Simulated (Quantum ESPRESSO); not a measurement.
# The (110) face of zinc-blende GaP (18-atom slab): surface electronic structure

Wanted: the bands by layer, the work function or ionisation potential, and valence spectra of the (110) face of zinc-blende GaP (18-atom slab).

Program: Quantum ESPRESSO 7.5. Level of theory: DFT, PBEsol, plane waves, ultrasoft GBRV pseudopotentials, scalar-relativistic. Results are calculated unless marked as measured.

Report form: the programs' logs are mostly left out.

## (1) The structure

The cell holds 18 atoms: 9 P and 9 Ga. Cell: a = 3.854 Å, b = 5.451 Å, c = 29.718 Å, α = 90.0°, β = 90.0°, γ = 90.0°. It derives from GaP. How the cell was made: stoichiometric; both faces alike; atomic planes: 9. Regions: L1, 2 atoms (1 Ga and 1 P); L2, 2 atoms (1 P and 1 Ga); L3, 2 atoms (1 P and 1 Ga); mid, 2 atoms (1 Ga and 1 P); rest, 10 atoms (5 Ga and 5 P). Vacuum lies along c.

## (2) Relaxing the atoms

Levels and vacuum steps follow bond lengths, so the atoms are relaxed first. 6 atoms are held to stand for the bulk.

File relax.in:

```
&control
  calculation = 'relax'
  prefix = 'pes'
  outdir = './tmp'
  pseudo_dir = './pp'
  tprnfor = .true.
  nstep = 45
  forc_conv_thr = 0.00117
/
&system
  ibrav = 0
  nat = 18
  ntyp = 2
  ecutwfc = 40.0
  ecutrho = 200.0
  occupations = 'smearing'
  nbnd = 122
  smearing = 'fd'
  degauss = 0.00147
/
&electrons
  conv_thr = 1.1e-07
  mixing_beta = 0.3
  electron_maxstep = 120
  mixing_mode = 'local-TF'
/
&ions
/
ATOMIC_SPECIES
P 30.9738 p_pbesol_v1.5.uspp.F.UPF
Ga 69.7230 ga_pbesol_v1.4.uspp.F.UPF
CELL_PARAMETERS angstrom
 3.854439064 0.000000000 0.000000000
 0.000000000 5.451000000 0.000000000
 0.000000000 0.000000000 29.717756257
ATOMIC_POSITIONS crystal
P 0.500000000 0.250000000 0.764450588
Ga 0.000000000 0.000000000 0.750990622
Ga 0.500000000 0.500000000 0.694552326
P 0.000000000 0.750000000 0.694552326
Ga 0.000000000 0.000000000 0.629701551
P 0.500000000 0.250000000 0.629701551
Ga 0.500000000 0.500000000 0.564850775 0 0 0
P 0.000000000 0.750000000 0.564850775 0 0 0
Ga 0.000000000 0.000000000 0.500000000 0 0 0
P 0.500000000 0.250000000 0.500000000 0 0 0
Ga 0.500000000 0.500000000 0.435149225 0 0 0
P 0.000000000 0.750000000 0.435149225 0 0 0
Ga 0.000000000 0.000000000 0.370298449
P 0.500000000 0.250000000 0.370298449
Ga 0.500000000 0.500000000 0.305447674
P 0.000000000 0.750000000 0.305447674
Ga 0.000000000 0.000000000 0.249009378
P 0.500000000 0.250000000 0.235549412
K_POINTS automatic
6 4 1 0 0 0
```

On the command line:

```sh
$ OMP_NUM_THREADS=1 mpirun -n 4 pw.x -nk 2 -in relax.in > relax.out
```

Run time: 26 min. Hardware: 4 MPI ranks of AMD EPYC 9R14 (Zen 4), shared host.

The run was cut off at its time limit.

## (3) Self-consistent run

The self-consistent run comes first.

File scf.in:

```
&control
  calculation = 'scf'
  prefix = 'pes'
  outdir = './tmp'
  pseudo_dir = './pp'
  tprnfor = .true.
/
&system
  ibrav = 0
  nat = 18
  ntyp = 2
  ecutwfc = 40.0
  ecutrho = 200.0
  occupations = 'smearing'
  nbnd = 129
  smearing = 'fd'
  degauss = 0.00147
/
&electrons
  conv_thr = 1.1e-07
  mixing_beta = 0.3
  electron_maxstep = 120
  mixing_mode = 'local-TF'
/
ATOMIC_SPECIES
P 30.9738 p_pbesol_v1.5.uspp.F.UPF
Ga 69.7230 ga_pbesol_v1.4.uspp.F.UPF
CELL_PARAMETERS angstrom
 3.854438940 0.000000000 0.000000000
 0.000000000 5.451001510 0.000000000
 0.000000000 0.000000000 29.717755080
ATOMIC_POSITIONS crystal
P 0.500000000 0.259003410 0.766741290
Ga 0.000000000 0.048374330 0.745569340
Ga 0.500000000 0.477897320 0.697551300
P 0.000000000 0.730673530 0.694098180
Ga 0.000000000 -0.005309590 0.629685360
P 0.500000000 0.245924830 0.629844020
Ga 0.500000000 0.500000000 0.564850780
P 0.000000000 0.750000000 0.564850780
Ga 0.000000000 0.000000000 0.500000000
P 0.500000000 0.250000000 0.500000000
Ga 0.500000000 0.500000000 0.435149220
P 0.000000000 0.750000000 0.435149220
Ga 0.000000000 -0.005309590 0.370314640
P 0.500000000 0.245924830 0.370155980
Ga 0.500000000 0.477897320 0.302448700
P 0.000000000 0.730673530 0.305901820
Ga 0.000000000 0.048374330 0.254430660
P 0.500000000 0.259003410 0.233258710
K_POINTS automatic
8 6 1 0 0 0
```

On the command line:

```sh
$ OMP_NUM_THREADS=1 mpirun -n 4 pw.x -nk 4 -in scf.in > scf.out
```

Wall time 6.5 min (4 MPI ranks); 26 min of CPU time.

Numbers from this step:

```yaml
free_energy: -52716.5109 eV
fermi_energy: 2.714 eV
gap_on_the_k_mesh: 0.9907 eV
```

## (4) Planar potential and vacuum level

pp.x writes the bare plus Hartree potential and average.x takes its planar mean, whose flat part in the vacuum is the vacuum level.

File pp.in:

```
&inputpp
  prefix = 'pes'
  outdir = './tmp'
  filplot = 'v.dat'
  plot_num = 11
/
```

File average.in:

```
1
v.dat
1.0
400
3
3.779
```

On the command line:

```sh
$ OMP_NUM_THREADS=1 pp.x -in pp.in > pp.out
$ OMP_NUM_THREADS=1 average.x < average.in > average.out
```

It took 4.8 s on 1 MPI rank.

Numbers from this step:

```
ionisation potential, upper face                                    : 5.307 eV
upper vacuum level less the lowest empty level (Kohn–Sham affinity) : 4.316 eV
ionisation potential, lower face                                    : 5.307 eV
```

The planar mean, electrostatic potential oscillates, so the rows of the table below give means over windows of 1.93 Å about each position, cut where the curve ends. Its maxima inside the range that stand out by 2 % of the span (Å: eV): 8.2: -2.02, 10.0: 0.358, 12.0: 0.155, 13.9: 0.123, 15.8: 0.123, 17.8: 0.155, 19.7: 0.358, 21.5: -2.02. Its minima: 7.1: -6.81, 9.1: -9.69, 11.0: -9.47, 12.9: -9.53, 14.9: -9.54, 16.8: -9.53, 18.7: -9.47, 20.7: -9.69, 22.6: -6.81.

From the valence-band maximum. Planar mean, electrostatic potential against z; means over each step:

```
z (Å)  planar mean, electrostatic potential (eV)
 0.96                                       5.31
 2.90                                       5.31
 4.83                                       5.14
 6.76                                      -2.30
 8.69                                      -5.46
10.62                                      -4.42
12.55                                      -4.55
14.48                                      -4.57
16.41                                      -4.57
18.34                                      -4.52
20.27                                      -4.61
22.20                                      -4.26
24.13                                       3.89
26.06                                       5.30
27.99                                       5.31
```

## (5) Projected DOS and spectra

projwfc.x splits the states by atom and shell, which the spectra need, since each shell has its own cross section.

File projwfc.in:

```
&projwfc
  prefix = 'pes'
  outdir = './tmp'
  filpdos = 'pes'
  ngauss = 0
  degauss = 0.00882
  DeltaE = 0.05
  Emin = -27.29
  Emax = 14.71
/
```

On the command line:

```sh
$ OMP_NUM_THREADS=1 mpirun -n 4 projwfc.x -in projwfc.in > projwfc.out
```

It took 6 s on 4 MPI ranks.

Numbers from this step:

* zero of energy: valence-band maximum
* gap from the DOS mesh: 0.991 eV
* share of occupied states in no projected shell: 0.002 of the occupied states in the window

The DOS has structure finer than the step of the table below, so its rows give means over 1 eV, whole bins alone (the curve runs from -16.5 to 4.35 eV). Peaks (eV: height): total -14.4: 274; P 3p -2.5: 8.71, -2.0: 9.13, -1.1: 7.98, -0.7: 8.25; Ga 4p -2.9: 3.73, -2.5: 4.97, -2.0: 4.72, 2.0: 3.78; P 3s -14.5: 1.76, -9.7: 6.62, -6.2: 0.828, 2.8: 1.29; Ga 4s -10.3: 1.56, -6.3: 5.97, 2.8: 3.68.

The DOS by E, zero at the valence-band maximum; means over each step; values in states/eV/cell:

```
E (eV)   total    P 3p   Ga 4p     P 3s    Ga 4s    Ga 3d
   -16       0       0       0        0        0        0
   -15    35.1  0.0947  0.0662    0.355   0.0211     34.6
   -14    54.9   0.145  0.0304    0.129  0.00868     54.5
   -13  0.0125  1.7e-4  3.3e-4  0.00720  0.00470        0
   -12    1.83  0.0884   0.177    0.976    0.556   0.0312
   -11    4.80   0.301   0.793     2.53     1.03    0.133
   -10    9.13   0.342    1.99     5.38     1.09    0.302
    -9    2.23  0.0438   0.578     1.43   0.0994   0.0671
    -8       0       0       0        0        0        0
    -7    1.48   0.694   0.105   0.0432    0.623  0.00368
    -6    9.47    4.26    1.01    0.636     3.48   0.0352
    -5    3.45    1.51   0.465    0.444    0.988   0.0215
    -4    5.09    2.68    1.46    0.360    0.537   0.0246
    -3    10.5    6.04    3.52    0.338    0.504   0.0409
    -2    12.6    7.96    4.02    0.222    0.318   0.0545
    -1    9.82    7.10    2.26    0.231    0.119   0.0512
     0    1.57    1.30   0.217   0.0240  0.00867   0.0113
     1   0.767  0.0884   0.499   0.0718   0.0592  0.00163
     2    6.92    1.48    2.79    0.599     1.41   0.0138
     3    12.0    3.67    2.95     1.00     2.90   0.0215
```

Simulated valence spectra by photon energy, shown to 13 eV, since a deeper line would dwarf them at some energies; the 100 % can be that line's tail at the edge; this run's widths, added to any smearing of the DOS itself: Gaussian 0.35 eV, Lorentzian 0.05 eV. Table of intensity by binding energy, zero at the valence-band maximum; values in % of the maximum within 13 eV:

```
binding energy (eV)  21.2 eV  150 eV  1486.7 eV  9251.7 eV
               -1.0    0.403   0.540      0.243      0.100
               -0.5    0.793   0.918      0.393      0.154
                0.0     8.66    8.26       3.21      0.935
                0.5     61.2    63.2       20.6       6.48
                1.0     92.6    89.9       33.4       12.2
                1.5     93.8    79.0       36.4       14.6
                2.0     94.2    72.2       41.5       20.0
                2.5     72.4    49.3       36.4       19.1
                3.0     61.4    43.0       33.7       21.1
                3.5     50.2    36.2       32.1       22.2
                4.0     22.5    20.7       19.3       16.6
                4.5     14.6    18.0       17.9       19.6
                5.0     18.1    23.4       23.7       27.5
                5.5     24.8    30.8       34.4       42.7
                6.0     35.6    44.0       52.1       70.6
                6.5     27.5    27.7       48.7       76.9
                7.0     1.71    2.43       3.18       4.58
                7.5    0.377    1.32      0.959      0.814
                8.0    0.296    1.47      0.977      0.669
                8.5    0.408    2.10       1.49      0.992
                9.0     6.96    24.0       19.8       13.9
                9.5     24.4    73.6       80.6       66.1
               10.0     24.3    69.8       97.3       92.1
               10.5     16.1    44.0       72.2       75.2
               11.0     9.12    29.9       47.6       51.3
               11.5        -    20.8       32.8       36.7
               12.0        -    14.1       20.6       23.6
               12.5        -    11.6       7.75       5.53
```

Maxima picked by a test of local sharpness, so broad peaks and shoulders can be missing; peaks within 0.45 eV of a curve's cut are left out. Valence peaks, by row:

```
photon energy (eV)  binding energy (eV)  height (% of the maximum within 13 eV)  main shell  its share (%)
              21.2                9.774                                   25.68       Ga 4p          53.64
              21.2                6.224                                   41.38        P 3p          79.74
              21.2                4.924                                   18.55        P 3p          74.64
              21.2                1.724                                     100        P 3p          72.57
              21.2               0.8241                                   97.25        P 3p          83.77
               150                14.52                                    8844       Ga 3d          99.89
               150                9.824                                   72.37        P 3s          65.54
               150                9.374                                   75.86        P 3s          73.62
               150                6.174                                   47.04        P 3p          57.65
               150                4.924                                   24.07        P 3p          54.34
               150                1.674                                   81.94        P 3p          88.08
               150               0.8241                                     100        P 3p          88.02
              1487                14.47                                    3398       Ga 3d          99.64
              1487                9.874                                     100        P 3s          74.17
              1487                6.274                                   67.02       Ga 4s          63.41
              1487                4.974                                   23.94       Ga 4s          46.78
              1487                3.224                                   34.31        P 3p          34.83
              1487                2.574                                   36.94        P 3p          42.18
              1487                1.924                                   42.24        P 3p          46.75
              1487               0.8741                                   33.62        P 3p          56.84
              9252                14.47                                   248.6       Ga 3d          95.47
              9252                9.924                                   93.14        P 3s          72.74
              9252                6.324                                     100       Ga 4s          88.87
              9252                3.324                                   23.55       Ga 4s          49.58
              9252                1.974                                   20.19       Ga 4s          35.19
```

The intensity has structure finer than the step of the table below, so its rows give means over 1 eV, whole bins alone (the curve runs from -16.5 to 1.45 eV). Peaks (eV: height): P K-beta -6.1: 45.1, -1.7: 99.9; P K-beta, E along x -6.1: 49.1, -1.9: 98.7; P K-beta, E along y -6.1: 46.0, -1.6: 98.8; P K-beta, E along z -6.1: 40.3, -1.7: 104; P L2,3 -9.9: 99.9.

Shapes are the site's partial DOS without matrix elements, which overweights lines from ligand s bands. The intensity by emission energy less the core level's binding energy, zero at the valence-band maximum; means over each step; 7 of 10 lines; values in % of the unpolarised maximum:

```
emission energy less the core level's binding energy (eV)  P K-beta  P K-beta, E along x  P K-beta, E along y  P K-beta, E along z  P L2,3  Ga K-beta valence  Ga K-beta valence, E along x
                                                      -16     0.445                0.449                0.445                0.439   0.126               2.62                          2.74
                                                      -15      1.66                 1.68                 1.65                 1.63    5.38               3.98                          4.16
                                                      -14      1.89                 1.92                 1.88                 1.85    3.97               5.36                          5.60
                                                      -13     0.926                0.932                0.917                0.928    1.74               8.07                          8.41
                                                      -12      2.09                 2.08                 2.04                 2.14    19.2               15.7                          16.3
                                                      -11      4.31                 4.36                 4.25                 4.31    52.1               29.0                          30.3
                                                      -10      4.68                 4.82                 4.68                 4.54    92.0               38.2                          40.5
                                                       -9      2.86                 3.01                 2.76                 2.79    33.6               28.8                          31.5
                                                       -8      3.92                 4.19                 4.02                 3.56   0.796               18.6                          20.2
                                                       -7      19.8                 21.5                 20.6                 17.1    2.33               21.4                          22.7
                                                       -6      41.8                 45.4                 42.4                 37.6    10.4               30.4                          31.3
                                                       -5      29.8                 31.4                 29.5                 28.6    9.10               39.4                          40.2
                                                       -4      43.6                 44.6                 43.7                 42.5    7.14               62.6                          63.8
                                                       -3      77.4                 79.6                 75.1                 77.5    6.19               91.3                          92.7
                                                       -2      97.2                 96.4                 95.0                  100    4.42               96.5                          99.1
                                                       -1      83.2                 72.2                 85.9                 91.4    4.00               70.1                          76.1
                                                        0      31.3                 25.1                 33.1                 35.7    1.03               35.4                          40.3
```

Sums over each group's atoms; left-over states aren't shared out by site. Site centres, by row:

```
       group  element  shell  occupied states  centre of occupied part (eV)  centre up to the window's top (eV)
     layer 1        P     3s            1.589                        -8.414                              -7.502
     layer 1        P     3p             3.58                        -2.417                              -1.137
     layer 1       Ga     4p            1.647                        -4.182                             -0.8669
     layer 1       Ga     3d            9.992                        -14.51                               -14.5
     layer 1       Ga     4s            1.121                        -6.507                              -3.148
     layer 2       Ga     4p            1.915                        -4.388                              -1.917
     layer 2       Ga     3d            9.984                        -14.31                               -14.3
     layer 2       Ga     4s            1.022                        -6.986                              -3.248
     layer 2        P     3s            1.423                        -9.668                              -7.603
     layer 2        P     3p            3.627                        -3.313                              -2.237
     layer 3       Ga     4p            1.916                        -4.444                              -1.898
     layer 3       Ga     3d            9.987                         -14.4                              -14.39
     layer 3       Ga     4s            1.022                        -7.094                              -3.348
     layer 3        P     3s            1.427                        -9.621                              -7.455
     layer 3        P     3p             3.63                        -3.252                              -2.176
      middle       Ga     4p            1.917                        -4.462                              -1.815
      middle       Ga     3d            9.984                        -14.41                               -14.4
      middle       Ga     4s            1.017                        -7.152                              -3.419
      middle        P     3s            1.415                        -9.727                              -7.524
      middle        P     3p            3.628                         -3.33                              -2.269
other layers       Ga     4p            9.302                        -4.382                              -1.625
other layers       Ga     3d            49.93                         -14.4                              -14.39
other layers       Ga     4s            5.206                        -6.953                              -3.316
other layers        P     3s            7.263                        -9.418                              -7.513
other layers        P     3p            18.09                         -3.14                              -2.025
```

[end of part 1 of 2]

[Logs are printed without paths, hosts, clocks, repeated set-up lines and the standing remarks that a program may print on its own settings, such as how far it seeks lower states.]

[Hosts, paths, dates, database ids (printed as entryN), source tags and the programs' standing remarks are cut or masked in the printed files.]

[Maps of the electrostatic potential energy from the unnamed code leave out the sawtooth potential of an applied field or a dipole correction, so their vacuum need not be flat; work functions include it.]
